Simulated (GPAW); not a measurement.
# Near-edge structure at the Se K edge of zinc-blende (ZnSe)₁₋ₓ(CdSe)ₓ at x = 0.125

Aim: the Se K edge in zinc-blende (ZnSe)₁₋ₓ(CdSe)ₓ at x = 0.125, one member of a composition series.

Main program and level: GPAW 26.7.0; X-ray absorption from dipole matrix elements to empty bands, plane-wave PAW revPBE.

## 1. Starting point

The cell holds 16 atoms: 1 Cd, 8 Se and 7 Zn. Its edges and angles: a = 8.083 Å, b = 8.083 Å, c = 8.083 Å, α = 60.0°, β = 60.0°, γ = 60.0°. 16-atom zinc-blende cell, 1 of 8 Zn sites taken by Cd at random, lattice constants typed for the ends and interpolated (Vegard).

## 2. Relaxation

Bond lengths around the absorber set the edge shape, so the atoms are relaxed before any spectrum.

Input file relax.py:

```python
import numpy as np
from ase import Atoms
from ase.parallel import parprint, paropen
from gpaw import GPAW, PW, FermiDirac, Mixer, MixerDif, setup_paths
from ase.optimize import BFGS

atoms = Atoms('CdSeZnSeZnSeZnSeZnSeZnSeZnSeZnSe',
    cell=[[0, 5.71575, 5.71575],
     [5.71575, 0, 5.71575],
     [5.71575, 5.71575, 0]],
    scaled_positions=[[0.99585, 0.999409, 0.996391],
     [0.124045, 0.125929, 0.127802],
     [0.001857, 0.999439, 0.502208],
     [0.123367, 0.12571, 0.622321],
     [0.002114, 0.499534, 0.998803],
     [0.123669, 0.624049, 0.12564],
     [0.001976, 0.499493, 0.501275],
     [0.124543, 0.621337, 0.623922],
     [0.500871, 0.999239, 0.998224],
     [0.625679, 0.125567, 0.124547],
     [0.500882, 0.005522, 0.503356],
     [0.621964, 0.127461, 0.624876],
     [0.501, 0.498749, 0.998525],
     [0.622464, 0.62822, 0.128805],
     [0.501589, 0.499004, 0.501982],
     [0.628353, 0.626012, 0.624997]],
    pbc=True)
atoms.calc = GPAW(legacy_gpaw=True, mode=PW(400, force_complex_dtype=True), xc='revPBE', setups={},
    kpts={'size': (3, 3, 3), 'gamma': True}, occupations=FermiDirac(0.08),
    charge=0, mixer=Mixer(0.1, 5, 50), maxiter=150,
    convergence={'density': 0.0001, 'eigenstates': 1e-6}, txt='relax.txt')
steps = []
opt = BFGS(atoms, logfile='-')
opt.attach(lambda: steps.append([atoms.get_potential_energy(), float(np.linalg.norm(atoms.get_forces(), axis=1).max())]))
done = opt.run(fmax=0.05, steps=30)
out = dict(done=bool(done), steps=steps, frac=atoms.get_scaled_positions().tolist())
import json
with paropen('out.json', 'w') as f:
    json.dump(out, f)
```

Command:

```console
$ OMP_NUM_THREADS=1 mpirun -n 4 gpaw python relax.py
```

Numbers of over 12 decimals in the logs are rounded to 6 here.

Output:

```text
Input parameters:
  convergence: {density: 0.0001,
                eigenstates: 1e-06}
  kpts: {gamma: True,
         size: (3, 3, 3)}
  maxiter: 150
  mixer: {backend: pulay,
          beta: 0.1,
          method: separate,
          nmaxold: 5,
          weight: 50}
  mode: {ecut: 400.0,
         force_complex_dtype: True,
         name: pw}
  occupations: {fixmagmom: False,
                name: fermi-dirac,
[...]
14 Zn   -0.01951   -0.01076   -0.00281
 15 Se   -0.01689   -0.00312   -0.02344
Step     Time          Energy          fmax
BFGS:    0 02:10:10      -42.544093        1.806252
BFGS:    1 02:10:46      -42.665110        1.356962
BFGS:    2 02:11:41      -42.871120        0.212127
BFGS:    3 02:12:18      -42.876950        0.128332
BFGS:    4 02:12:46      -42.878910        0.101734
BFGS:    5 02:13:22      -42.881587        0.058178
BFGS:    6 02:13:55      -42.882346        0.029064
[key lines of the parts left out:]
Converged after 7 iterations.
Dipole moment: (-25.059220, -24.822329, -25.114853) |e|*Ang
Free energy:    -42.882346
Fermi level: 4.66778
```

The job ended after 4.9 min (4 MPI ranks of Arm Neoverse V2, shared host; peak memory 0.39 GiB; 20 min of CPU time).

In 6 steps the energy fell by 338 meV (energies extrapolated to zero smearing) and the largest force to 0.029 eV/Å. Atom 10 (Se; the text counts from 1, the script from 0) is among those that moved most, by 0.13 Å.

## 3. The field without a hole

A plain self-consistent run shows whether there is a gap, which decides the set-up of the core-hole run.

Input file scf.py:

```python
import numpy as np
from ase import Atoms
from ase.parallel import parprint, paropen
from gpaw import GPAW, PW, FermiDirac, Mixer, MixerDif, setup_paths
from gpaw.test import gen
setup_paths.insert(0, '.')
gen('Se', name='nch1s', xcname='revPBE', corehole=(1, 0, 0), write_xml=True)
from gpaw.mpi import world
world.barrier()

atoms = Atoms('CdSeZnSeZnSeZnSeZnSeZnSeZnSeZnSe',
    cell=[[0, 5.71575, 5.71575],
     [5.71575, 0, 5.71575],
     [5.71575, 5.71575, 0]],
    scaled_positions=[[0.998733, 0.9998116, 0.9987116],
     [0.1293452, 0.1298804, 0.1309405],
     [0.99982, 0.9976163, 0.501104],
     [0.1313244, 0.1307985, 0.60668],
     [0.998929, 0.5001104, 0.999555],
     [0.1311456, 0.6074062, 0.1302363],
     [0.9997735, 0.5007282, 0.5002843],
     [0.1254681, 0.6241659, 0.6254988],
     [0.4993076, 0.9995833, 0.0000668],
     [0.6065737, 0.1311915, 0.1315297],
     [0.5011971, 0.001574, 0.5016988],
     [0.6258622, 0.1261217, 0.6260461],
     [0.5014368, 0.5013708, 0.9991112],
     [0.6248805, 0.6253321, 0.1257235],
     [0.5006298, 0.5016313, 0.5012777],
     [0.6257989, 0.6273278, 0.6251663]],
    pbc=True)
atoms.calc = calc = GPAW(legacy_gpaw=True, mode=PW(400, force_complex_dtype=True), xc='revPBE', setups={1: 'nch1s'},
    kpts={'size': (3, 3, 3), 'gamma': True}, occupations=FermiDirac(0.05),
    charge=0, mixer=Mixer(0.1, 5, 50), maxiter=150,
    convergence={'density': 0.0001, 'eigenstates': 1e-6}, txt='scf.txt')
energy = atoms.get_potential_energy() + calc.get_reference_energy()
ef = calc.get_fermi_level()
out = dict(energy=energy, fermi=ef, forces=atoms.get_forces().tolist())
parprint(f'all-electron energy {energy:.4f} eV, Fermi level {ef:.4f} eV')
ev = np.array([[calc.get_eigenvalues(k, s) for k in range(len(calc.get_ibz_k_points()))] for s in range(calc.get_number_of_spins())])
out['homo'], out['lumo'], out['counts'] = ev[ev < ef].max(), ev[ev > ef].min(), sorted(set((ev < ef).sum((0, 2)).tolist()))
out['filled'] = (ev[:, 0] < ef).sum(1).tolist()
import json
with paropen('out.json', 'w') as f:
    json.dump(out, f)
```

Command:

```console
$ OMP_NUM_THREADS=1 mpirun -n 4 gpaw python scf.py
```

Output:

```text
Input parameters:
  convergence: {density: 0.0001,
                eigenstates: 1e-06}
  kpts: {gamma: True,
         size: (3, 3, 3)}
  maxiter: 150
  mixer: {backend: pulay,
          beta: 0.1,
          method: separate,
          nmaxold: 5,
          weight: 50}
  mode: {ecut: 400.0,
         force_complex_dtype: True,
         name: pw}
  occupations: {fixmagmom: False,
                name: fermi-dirac,
                width: 0.05}
  setups: {1: nch1s}
  xc: revPBE

Initialize ...

[... PAW data sets ...]

Reference energy: -1023102.797726  # eV

Spin-paired calculation

[... convergence settings ...]
Symmetries present (total): 1
  [... symmetry matrices ...]

27 k-points: 3 x 3 x 3 Monkhorst-Pack grid
14 k-points in the irreducible part of the Brillouin zone
       k-points in crystal coordinates                weights
   0:     0.00000000    0.00000000    0.00000000          1/27
   1:     0.00000000    0.00000000    0.33333333          2/27
   2:     0.00000000    0.33333333   -0.33333333          2/27
   3:     0.00000000    0.33333333    0.00000000          2/27
   4:     0.00000000    0.33333333    0.33333333          2/27
   5:     0.33333333   -0.33333333   -0.33333333          2/27
   6:     0.33333333   -0.33333333    0.00000000          2/27
   7:     0.33333333   -0.33333333    0.33333333          2/27
   8:     0.33333333    0.00000000   -0.33333333          2/27
   9:     0.33333333    0.00000000    0.00000000          2/27
          ...
  13:     0.33333333    0.33333333    0.33333333          2/27

Wave functions: Plane wave expansion
  Cutoff energy: 400.000 eV
  Number of coefficients (min, max): 6765, 6855
  Pulay-stress correction: 0.000000 eV/Ang^3 (de/decut=0.000000)
  Using FFTW library
  Wavefunction extrapolation:
    Improved wavefunction reuse through dual PAW basis

Occupation numbers: Fermi-Dirac:
  width: 0.0500  # eV

Eigensolver
   Davidson(niter=2)

Densities:
  Coarse grid: 40*40*40 grid
  Fine grid: 80*80*80 grid
  Total Charge: 0.000000

Density mixing:
  Method: separate
  Backend: pulay
  Linear mixing parameter: 0.1
  old densities: 5
  Width of damping distribution: 1.1
  Damping of long wavelength oscillations: 50

[... Hamiltonian set-up ...]
Number of atoms: 16
Number of atomic orbitals: 104
Number of bands in calculation: 91
Number of valence electrons: 144
Bands to converge: occupied

... initialized

Initializing position-dependent things.

Density initialized from atomic densities
Creating initial wave functions:
  91 bands from LCAO basis set

                                      Cd

                             Zn
                               Zn

                      Zn

                         Se
                  Zn         Zn
                Se  Zn
                  Se

         Se            Se
             Zn
              Se
                Se

       Se

Atomic positions and initial magnetic moments

Positions:
   0 Cd    11.423059   11.416894   11.423181    ( 0.0000,  0.0000,  0.0000)
   1 Se     1.490787    1.487728    1.481669    ( 0.0000,  0.0000,  0.0000)
   2 Zn     8.566311    8.578906   11.416847    ( 0.0000,  0.0000,  0.0000)
   3 Se     4.215243    4.218249    1.498229    ( 0.0000,  0.0000,  0.0000)
   4 Zn     8.571713   11.422835    8.568134    ( 0.0000,  0.0000,  0.0000)
   5 Se     4.216180    1.493994    4.221377    ( 0.0000,  0.0000,  0.0000)
   6 Zn     5.721537    8.573955    8.576493    ( 0.0000,  0.0000,  0.0000)
[...]
13 Se     4.292846    4.290265    7.145903    ( 0.0000,  0.0000,  0.0000)
  14 Zn     5.732377    5.726653    5.728674    ( 0.0000,  0.0000,  0.0000)
  15 Se     7.158943    7.150204    7.162559    ( 0.0000,  0.0000,  0.0000)

Unit cell:
           periodic     x           y           z      points  spacing
  1. axis:    yes    0.000000    5.715750    5.715750    40     0.1650
  2. axis:    yes    5.715750    0.000000    5.715750    40     0.1650
  3. axis:    yes    5.715750    5.715750    0.000000    40     0.1650

  Lengths:   8.083291   8.083291   8.083291
  Angles:   60.000000  60.000000  60.000000

Effective grid spacing dv^(1/3) = 0.1800

iter:   1   -43.815953
iter:   2   -43.840280   -0.49  -1.21
iter:   3   -42.815456   -1.17  -1.28
iter:   4   -42.932282   -1.78  -1.61
iter:   5   -43.270554   -1.48  -1.69
iter:   6   -42.934029   -2.51  -2.16
iter:   7   -42.920289   -1.94  -2.47
iter:   8   -42.881252c  -3.18  -2.77
iter:   9   -42.881433c  -4.10  -3.23
iter:  10   -42.881361c  -4.72  -3.30
iter:  11   -42.881417c  -5.01  -3.37
iter:  12   -42.881475c  -5.32  -3.60
iter:  13   -42.881598c  -5.11  -3.80
iter:  14   -42.881480c  -5.94  -3.91
iter:  15   -42.881465c  -6.28c -4.02c

Converged after 15 iterations.

Dipole moment: (-25.062951, -24.826130, -25.118835) |e|*Ang

Energy contributions relative to reference atoms: (reference = -1023102.797726)

Kinetic:       +125.362954
Potential:     -107.096610
External:        +0.000000
XC:             -60.636352
Entropy (-ST):   -0.000001
Local:           -0.511457
SIC:             +0.000000
--------------------------
Free energy:    -42.881465
Extrapolated:   -42.881465

Showing only first 2 kpts
 Kpt  Band  Eigenvalues  Occupancy
  0    70      3.97800    2.00000
  0    71      3.97875    2.00000
  0    72      5.24390    0.00001
  0    73      6.53111    0.00000

  1    70      3.74953    2.00000
  1    71      3.75123    2.00000
  1    72      6.45631    0.00000
  1    73      6.70737    0.00000

Fermi level: 4.63970

Gap: 1.265 eV
Transition (v -> c):
  (s=0, k=0, n=71, [0.00, 0.00, 0.00]) -> (s=0, k=0, n=72, [0.00, 0.00, 0.00])
No difference between direct/indirect transitions

Forces in eV/Ang:
  0 Cd    0.00923    0.01383    0.00053
  1 Se   -0.00983   -0.00993   -0.00073
  2 Zn    0.00589   -0.00549   -0.00990
  3 Se    0.01607    0.00838   -0.00922
  4 Zn    0.00515   -0.01929   -0.00106
  5 Se    0.01062   -0.00730    0.01062
  6 Zn    0.02897    0.00080    0.00870
[...]
13 Se    0.00650    0.00062    0.00129
 14 Zn   -0.01929   -0.01095   -0.00279
 15 Se   -0.01089    0.00141   -0.01722
Scalar-relativistic atomic revPBE calculation for Se (Selenium, Z=34)
Core hole in 1s state (1s occupation: 2.0)
600 radial gridpoints.
|------------------------------------------------|
|------------------------------------------------|
[... the atom generator's iteration count ...]

Energy contributions:
-------------------------
Kinetic:    +2477.971916
XC:           -87.964052
Potential:  -4819.436766
-------------------------
Total:      -2429.428902

state      eigenvalue         ekin         rmax
-----------------------------------------------
1s^2.0 :  -459.271306   587.321016        0.029
2s^2.0 :   -59.039756   114.360491        0.164
2p^6.0 :   -51.947080   111.146233        0.132
3s^2.0 :    -7.844713    26.896934        0.502
3p^6.0 :    -5.622153    24.298796        0.500
3d^10.0:    -1.950171    19.203184        0.453
4s^2.0 :    -0.632740     3.600676        1.515
4p^4.0 :    -0.237876     2.227917        1.813
-----------------------------------------------
(units: Bohr and Hartree)

Generating PAW setup
Kinetic energy of the core from tauc = 2492.509997644636
Cutoffs:
rc(s)=1.600
rc(p)=1.900
rc(d)=1.600
rc(vbar)=1.440
rc(comp)=1.600
rc(nct)=1.900

Kinetic energy of the core states: 2461.858897
Charge: 0.0
Core electrons: 28.0
Valence electrons: 6.0
Pseudo-core charge: 1.075173
Shape function alpha=3.906
Pseudo-electron charge 7.361945
state    eigenvalue         norm
--------------------------------
4s(2) :    -0.632740     1.089437
*s    :     0.367260
4p(4) :    -0.237876     1.026974
*p    :     0.762124
*d    :     0.000000
--------------------------------

Diagonalizing with gridspacing h=0.050

state   all-electron     PAW
-------------------------------
4s:      -0.632740    -0.633239
4p:      -0.237876    -0.238247
*d:                    0.036915
*f:                    0.071179
-------------------------------
all-electron energy -1023145.6792 eV, Fermi level 4.6397 eV
```

It took 75 s on 4 MPI ranks; peak memory 0.38 GiB.

The mesh shows a gap of 1.27 eV. The excited electron is kept all the same, so that all members of the series, with or without a gap, are treated alike.

## 4. Cell without a hole, the energy reference

The photon energy needs a difference of total energies, so the cell and mesh of the coming hole run are first run without a hole.

Edit scf.py of step 3 so:

```diff
@@ -32,3 +32,3 @@
 atoms.calc = calc = GPAW(legacy_gpaw=True, mode=PW(400, force_complex_dtype=True), xc='revPBE', setups={1: 'nch1s'},
-    kpts={'size': (3, 3, 3), 'gamma': True}, occupations=FermiDirac(0.05),
+    kpts={'size': (3, 3, 3), 'gamma': True}, occupations=FermiDirac(0.02),
     charge=0, mixer=Mixer(0.1, 5, 50), maxiter=150,
```

Output:

```text
Input parameters:
  convergence: {density: 0.0001,
                eigenstates: 1e-06}
  kpts: {gamma: True,
         size: (3, 3, 3)}
  maxiter: 150
  mixer: {backend: pulay,
          beta: 0.1,
          method: separate,
          nmaxold: 5,
          weight: 50}
  mode: {ecut: 400.0,
         force_complex_dtype: True,
         name: pw}
  occupations: {fixmagmom: False,
                name: fermi-dirac,
[...]
4s(2) :    -0.632740     1.089437
*s    :     0.367260
4p(4) :    -0.237876     1.026974
*p    :     0.762124
*d    :     0.000000
--------------------------------

Diagonalizing with gridspacing h=0.050

state   all-electron     PAW
-------------------------------
4s:      -0.632740    -0.633239
4p:      -0.237876    -0.238247
*d:                    0.036915
*f:                    0.071179
-------------------------------
all-electron energy -1023145.6792 eV, Fermi level 4.4182 eV
[key lines of the parts left out:]
Converged after 15 iterations.
Dipole moment: (-25.062951, -24.826130, -25.118835) |e|*Ang
Free energy:    -42.881465
Fermi level: 4.41819
```

Elapsed: 75 s, on 4 MPI ranks; peak memory 0.38 GiB.

Reference energy: -1023145.679 eV with the cores included.

(Part 1 of 3 ends here.)

[Banner, clock and machine lines of the logs are left out without a mark of their own.]

[Logs are printed without paths, hosts, clocks, repeated set-up lines and the standing remarks that a program may print on its own settings, such as how far it seeks lower states.]

[Hosts, paths, dates, database ids (printed as entryN), source tags and the programs' standing remarks are cut or masked in the printed files.]

[Lists of maxima count a maximum above −3 eV only where it reaches 4 % of the highest in the window and stands out from its surroundings by 2 % of it (1.5 % where it reaches 55 %); shoulders and weaker maxima are passed over, and of the rest the first, up to two pre-edge ones and the few strongest are named.]
